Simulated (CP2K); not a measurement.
# Core excitations of 2-acetylfuran, part 2 of 2

Wanted: line positions and strengths at the C K edge of 2-acetylfuran.

CP2K 2026.2; core excitations of 2-acetylfuran by linear-response TDDFT with core-valence separation.

So far. Step 2 (Relaxing the start structure): The optimisation converged. Bond lengths (Å): C1–C2 1.514, C2–O3 1.235, C2–C4 1.466, C4–C5 1.377, C4–O8 1.388, C5–C6 1.422, C6–C7 1.372, C7–O8 1.365, C–H 1.084 to 1.100.

### 4. GW2X correction, C K edge

Level of this step: core excitations by linear-response TDDFT with core-valence separation, all-electron GAPW, PBEh(45%), GW2X correction of the core level (CP2K).

Changed: GW2X switched on. The orbitals of the earlier run with this functional and basis are copied in, so most of the SCF is skipped.

File run.inp:

```
&GLOBAL
  PROJECT mol
  RUN_TYPE ENERGY
  PRINT_LEVEL LOW
  PREFERRED_DIAG_LIBRARY SCALAPACK
&END GLOBAL
&FORCE_EVAL
  &DFT
    BASIS_SET_FILE_NAME EMSL_BASIS_SETS
    POTENTIAL_FILE_NAME POTENTIAL
    AUTO_BASIS RI_XAS MEDIUM
    CHARGE 0
    &MGRID
      CUTOFF 300
      REL_CUTOFF 50
      NGRIDS 5
    &END MGRID
    &QS
      METHOD GAPW
    &END QS
    &POISSON
      PERIODIC NONE
      PSOLVER WAVELET
    &END POISSON
    &SCF
      SCF_GUESS RESTART
      EPS_SCF 1.0E-07
      MAX_SCF 60
    &END SCF
    &XC
      &XC_FUNCTIONAL
        &HYB_GGA_XC_PBEH
          _BETA 0.45
        &END HYB_GGA_XC_PBEH
      &END XC_FUNCTIONAL
      &HF
        FRACTION 0.45
        &MEMORY
          MAX_MEMORY 4800
        &END MEMORY
      &END HF
    &END XC
    &XAS_TDP
      &DONOR_STATES
        DEFINE_EXCITED BY_INDEX
        ATOM_LIST 1 2 4 5 6 7
        STATE_TYPES 1s 1s 1s 1s 1s 1s
        N_SEARCH 8
        LOCALIZE
      &END DONOR_STATES
      TAMM_DANCOFF T
      N_EXCITED 30
      GRID C 150 200
      &KERNEL
        RI_REGION 3
        &XC_FUNCTIONAL
          &HYB_GGA_XC_PBEH
            _BETA 0.45
          &END HYB_GGA_XC_PBEH
        &END XC_FUNCTIONAL
        &EXACT_EXCHANGE
          FRACTION 0.45
        &END EXACT_EXCHANGE
      &END KERNEL
      &GW2X
      &END GW2X
    &END XAS_TDP
    &LOCALIZE
    &END LOCALIZE
  &END DFT
  &SUBSYS
    &CELL
      ABC 15 15 15
      PERIODIC NONE
    &END CELL
    &TOPOLOGY
      &CENTER_COORDINATES
      &END CENTER_COORDINATES
    &END TOPOLOGY
    &COORD
      C    -2.301805    0.527718   -0.056369
      C    -1.329086   -0.630911   -0.117106
      O    -1.696622   -1.804138   -0.236360
      C     0.102472   -0.326575   -0.027335
      C     1.217847   -1.133798   -0.051462
      C     2.348410   -0.281257    0.079595
      C     1.857548    0.996575    0.177219
      O     0.493559    0.997189    0.113883
      H    -3.322522    0.143954   -0.143806
      H    -2.099247    1.246208   -0.863520
      H    -2.187369    1.077600    0.888944
      H     1.199737   -2.212818   -0.152968
      H     3.393852   -0.568612    0.099988
      H     2.323225    1.968865    0.289296
    &END COORD
    &KIND C
      BASIS_SET aug-cc-pVDZ
      POTENTIAL ALL
    &END KIND
    &KIND O
      BASIS_SET aug-cc-pVDZ
      POTENTIAL ALL
    &END KIND
    &KIND H
      BASIS_SET aug-cc-pVDZ
      POTENTIAL ALL
    &END KIND
  &END SUBSYS
&END FORCE_EVAL
```

Started as:

```console
> OMP_NUM_THREADS=2 cp2k.psmp -i run.inp -o run.out
```

Numbers of over 12 decimals in the logs are rounded to 6 here.

The program printed:

```text
 [... SCF ...]
 Total energy:                                              -382.309404
 [...]
  # Start of calculations for donor state of type 1s for atom   5 of kind C
    The following localized MO(s) have been associated with the donor state(s)
    based on the overlap with the components of a minimal STO basis:
                                             Spin   MO index     overlap(sum)
                                                1          6          0.97497
    The next best overlap for spin 1 is 0.00000 for MO with index    1
    Mulliken population analysis retricted to the associated MO(s) yields:
                                                  Spin  MO index     charge
                                                     1         6      0.973
    - GW2X correction for donor MO with spin  1 and MO index    6:
                             iteration                convergence (eV)
                                     1                       11.123821
                                     2                        2.015764
                                     3                        0.026044
                                     4                        0.000004
      Final GW2X shift for this donor MO (eV):   5.939552
    Calculations done:
    First singlet XAS excitation energy (eV):                287.005950
    Ionization potentials for XPS (GW2X):                    292.553521
  # Start of calculations for donor state of type 1s for atom   7 of kind C
    The following localized MO(s) have been associated with the donor state(s)
    based on the overlap with the components of a minimal STO basis:
                                             Spin   MO index     overlap(sum)
                                                1          4          0.98523
    The next best overlap for spin 1 is 0.00000 for MO with index    1
    Mulliken population analysis retricted to the associated MO(s) yields:
                                                  Spin  MO index     charge
                                                     1         4      0.984
    - GW2X correction for donor MO with spin  1 and MO index    4:
                             iteration                convergence (eV)
[...]
Final GW2X shift for this donor MO (eV):   5.750576
    Calculations done:
    First singlet XAS excitation energy (eV):                288.152884
    Ionization potentials for XPS (GW2X):                    293.815802
  # Computing the RI 3-center Exchange integrals for batch    2(/   3) of 2 atoms of kind: C
  # Start of calculations for donor state of type 1s for atom   4 of kind C
    The following localized MO(s) have been associated with the donor state(s)
    based on the overlap with the components of a minimal STO basis:
                                             Spin   MO index     overlap(sum)
[...]
The following localized MO(s) have been associated with the donor state(s)
    based on the overlap with the components of a minimal STO basis:
                                             Spin   MO index     overlap(sum)
[...]
The next best overlap for spin 1 is 0.00000 for MO with index    1
    Mulliken population analysis retricted to the associated MO(s) yields:
                                                  Spin  MO index     charge
[...]
- GW2X correction for donor MO with spin  1 and MO index    7:
                             iteration                convergence (eV)
[...]
Final GW2X shift for this donor MO (eV):   5.981118
    Calculations done:
    First singlet XAS excitation energy (eV):                288.028561
    Ionization potentials for XPS (GW2X):                    292.484375
  # Computing the RI 3-center Exchange integrals for batch    3(/   3) of 2 atoms of kind: C
  # Start of calculations for donor state of type 1s for atom   1 of kind C
    The following localized MO(s) have been associated with the donor state(s)
    based on the overlap with the components of a minimal STO basis:
                                             Spin   MO index     overlap(sum)
[...]
The next best overlap for spin 1 is 0.00000 for MO with index    1
    Mulliken population analysis retricted to the associated MO(s) yields:
                                                  Spin  MO index     charge
[...]
- GW2X correction for donor MO with spin  1 and MO index    8:
                             iteration                convergence (eV)
[...]
Final GW2X shift for this donor MO (eV):   6.393802
    Calculations done:
    First singlet XAS excitation energy (eV):                288.604968
    Ionization potentials for XPS (GW2X):                    292.438070
  # Start of calculations for donor state of type 1s for atom   2 of kind C
    The following localized MO(s) have been associated with the donor state(s)
    based on the overlap with the components of a minimal STO basis:
                                             Spin   MO index     overlap(sum)
                                                1          3          0.98970
    The next best overlap for spin 1 is 0.00000 for MO with index    1
    Mulliken population analysis retricted to the associated MO(s) yields:
                                                  Spin  MO index     charge
                                                     1         3      0.989
    - GW2X correction for donor MO with spin  1 and MO index    3:
                             iteration                convergence (eV)
[...]
3                        0.013964
                                     4                        0.000001
      Final GW2X shift for this donor MO (eV):   6.337305
    Calculations done:
    First singlet XAS excitation energy (eV):                288.254796
    Ionization potentials for XPS (GW2X):                    295.075372
  !===========================================================================!
  !     End of TDDFPT driven X-rays absorption spectroscopy calculations      !
  !===========================================================================!
 ENERGY| Total FORCE_EVAL ( QS ) energy [hartree]           -380.425067
```

Run time: 71 s. Hardware: 2 threads of Arm Neoverse V1, shared host; peak memory 3.5 GiB; 2.2 min of CPU time.

The closing ENERGY line (-380.425 Ha) differs from the SCF total energy (-382.309 Ha); it is printed after the GW2X step and isn't used here.

Against PBEh(45%) in aug-cc-pVDZ, the leading lines move by +6.40 eV (C1, to 291.06), +6.33 eV (C2, to 288.25), +5.46 eV (C4, to 287.80), +5.94 eV (C5, to 287.01), +5.98 eV (C6, to 288.03) and +5.75 eV (C7, to 288.15).

```
atom  GW2X shift (eV)  core ionisation energy (eV)  leading line (eV)  term value (eV)
  C1             6.39                       292.44             291.06             1.38
  C2             6.34                       295.08             288.25             6.83
  C4             5.46                       293.22             287.80             5.42
  C5             5.94                       292.55             287.01             5.54
  C6             5.98                       292.48             288.03             4.45
  C7             5.75                       293.82             288.15             5.67
```

### 5. Another basis, C K edge

Changed: basis from aug-cc-pVDZ to 6-311G**.

File run.inp:

```
&GLOBAL
  PROJECT mol
  RUN_TYPE ENERGY
  PRINT_LEVEL LOW
  PREFERRED_DIAG_LIBRARY SCALAPACK
&END GLOBAL
&FORCE_EVAL
  &DFT
    BASIS_SET_FILE_NAME EMSL_BASIS_SETS
    POTENTIAL_FILE_NAME POTENTIAL
    AUTO_BASIS RI_XAS MEDIUM
    CHARGE 0
    &MGRID
      CUTOFF 300
      REL_CUTOFF 50
      NGRIDS 5
    &END MGRID
    &QS
      METHOD GAPW
    &END QS
    &POISSON
      PERIODIC NONE
      PSOLVER WAVELET
    &END POISSON
    &SCF
      SCF_GUESS ATOMIC
      EPS_SCF 1.0E-07
      MAX_SCF 60
    &END SCF
    &XC
      &XC_FUNCTIONAL
        &HYB_GGA_XC_PBEH
          _BETA 0.45
        &END HYB_GGA_XC_PBEH
      &END XC_FUNCTIONAL
      &HF
        FRACTION 0.45
        &MEMORY
          MAX_MEMORY 4800
        &END MEMORY
      &END HF
    &END XC
    &XAS_TDP
      &DONOR_STATES
        DEFINE_EXCITED BY_INDEX
        ATOM_LIST 1 2 4 5 6 7
        STATE_TYPES 1s 1s 1s 1s 1s 1s
        N_SEARCH 8
        LOCALIZE
      &END DONOR_STATES
      TAMM_DANCOFF T
      N_EXCITED 30
      GRID C 150 200
      &KERNEL
        RI_REGION 3
        &XC_FUNCTIONAL
          &HYB_GGA_XC_PBEH
            _BETA 0.45
          &END HYB_GGA_XC_PBEH
        &END XC_FUNCTIONAL
        &EXACT_EXCHANGE
          FRACTION 0.45
        &END EXACT_EXCHANGE
      &END KERNEL
    &END XAS_TDP
    &LOCALIZE
    &END LOCALIZE
  &END DFT
  &SUBSYS
    &CELL
      ABC 15 15 15
      PERIODIC NONE
    &END CELL
    &TOPOLOGY
      &CENTER_COORDINATES
      &END CENTER_COORDINATES
    &END TOPOLOGY
    &COORD
      C    -2.301805    0.527718   -0.056369
      C    -1.329086   -0.630911   -0.117106
      O    -1.696622   -1.804138   -0.236360
      C     0.102472   -0.326575   -0.027335
      C     1.217847   -1.133798   -0.051462
      C     2.348410   -0.281257    0.079595
      C     1.857548    0.996575    0.177219
      O     0.493559    0.997189    0.113883
      H    -3.322522    0.143954   -0.143806
      H    -2.099247    1.246208   -0.863520
      H    -2.187369    1.077600    0.888944
      H     1.199737   -2.212818   -0.152968
      H     3.393852   -0.568612    0.099988
      H     2.323225    1.968865    0.289296
    &END COORD
    &KIND C
      BASIS_SET 6-311G**
      POTENTIAL ALL
    &END KIND
    &KIND O
      BASIS_SET 6-311G**
      POTENTIAL ALL
    &END KIND
    &KIND H
      BASIS_SET 6-311G**
      POTENTIAL ALL
    &END KIND
  &END SUBSYS
&END FORCE_EVAL
```

The program printed:

```text
 [... SCF ...]
 Total energy:                                              -382.347321
 [...]
  # Start of calculations for donor state of type 1s for atom   5 of kind C
    The following localized MO(s) have been associated with the donor state(s)
    based on the overlap with the components of a minimal STO basis:
                                             Spin   MO index     overlap(sum)
                                                1          6          0.99887
[...]
Mulliken population analysis retricted to the associated MO(s) yields:
                                                  Spin  MO index     charge
                                                     1         3      1.000
    Calculations done:
    First singlet XAS excitation energy (eV):                281.678426
  !===========================================================================!
  !     End of TDDFPT driven X-rays absorption spectroscopy calculations      !
  !===========================================================================!
 ENERGY| Total FORCE_EVAL ( QS ) energy [hartree]           -382.347321
```

Run time: 97 s. Hardware: 2 threads; peak memory 2.1 GiB.

Against PBEh(45%) in aug-cc-pVDZ, the leading lines move by +0.10 eV (C1, to 284.76), -0.24 eV (C2, to 281.68), -0.22 eV (C4, to 282.12), -0.22 eV (C5, to 280.85), -0.25 eV (C6, to 281.80) and -0.26 eV (C7, to 282.14); the strength of C1's goes from 0.0207 to 0.0259. The next line of C1 over the strength cut lies 0.41 eV higher, against 0.24.

```
                     atom  energy (eV)  states  strength, one atom
 C1 (bonded to C and 3 H)       284.49       1              0.0126
                                284.76       1              0.0259
                                285.17       1              0.0379
                                285.62       1              0.0145
 C2 (bonded to 2 C and O)       281.68       1              0.0638
                                286.83       1              0.0117
                                288.38       1              0.0027
                                289.03       1              0.0100
 C4 (bonded to 2 C and O)       282.12       1              0.0308
                                285.30       1              0.0249
                                286.33       1              0.0486
                                286.63       1              0.0083
 C5 (bonded to 2 C and H)       280.85       1              0.0469
                                284.32       1              0.0071
                                285.34       1              0.0200
                                286.14       1              0.0066
 C6 (bonded to 2 C and H)       281.80       1              0.0406
                                282.80       1              0.0155
                                284.87       1              0.0221
                                286.88       1              0.0029
C7 (bonded to C, O and H)       282.14       1              0.0543
                                285.67       1              0.0053
                                286.28       1              0.0339
                                286.95       1              0.0283
```

### 6. The C K edge level by level

| level | exact exchange (%) | C1 (eV) | C2 (eV) | C4 (eV) | C5 (eV) | C6 (eV) | C7 (eV) |
| --- | --- | --- | --- | --- | --- | --- | --- |
| PBEh(45%) | 45 | 284.66* | 281.92 | 282.34 | 281.07 | 282.05 | 282.40 |
| PBEh(45%) + GW2X | 45 | 291.06* | 288.25 | 287.80 | 287.01 | 288.03 | 288.15 |

Leading lines; a star marks one with a weaker line over the strength cut below it.

### 7. What came out

| Property | Result |
| --- | --- |
| C 1s ionisation energy, PBEh(45%) + GW2X | C1 292.44, C2 295.08, C4 293.22, C5 292.55, C6 292.48 and C7 293.82 eV |
| C K edge, leading lines, PBEh(45%) + GW2X | C1 291.06 eV, C2 288.25 eV, C4 287.80 eV, C5 287.01 eV, C6 288.03 eV and C7 288.15 eV |

In words: At PBEh(45%) + GW2X the leading lines run from C5 (bonded to 2 C and H) to C1 (bonded to C and 3 H) over 4.05 eV. Not shown: BHandHLYP at the C K edge, which gave a spurious low root or one that runs against the share of exact exchange. Lines are vertical, at one geometry, with no vibrational structure. GW2X ionisation energies and lines can be off by 1 to 2 eV either way, and a good line position may hide errors that cancel. These values hold no scalar relativity, about 0.1 eV for C 1s. Rydberg lines, and the discretised continuum above threshold, depend on the basis and the box.

[Banner, clock and machine lines of the logs are left out without a mark of their own.]

[Logs are printed without paths, hosts, clocks, repeated set-up lines and the standing remarks that a program may print on its own settings, such as how far it seeks lower states.]

[Hosts, paths, dates, database ids (printed as entryN), source tags and the programs' standing remarks are cut or masked in the printed files.]
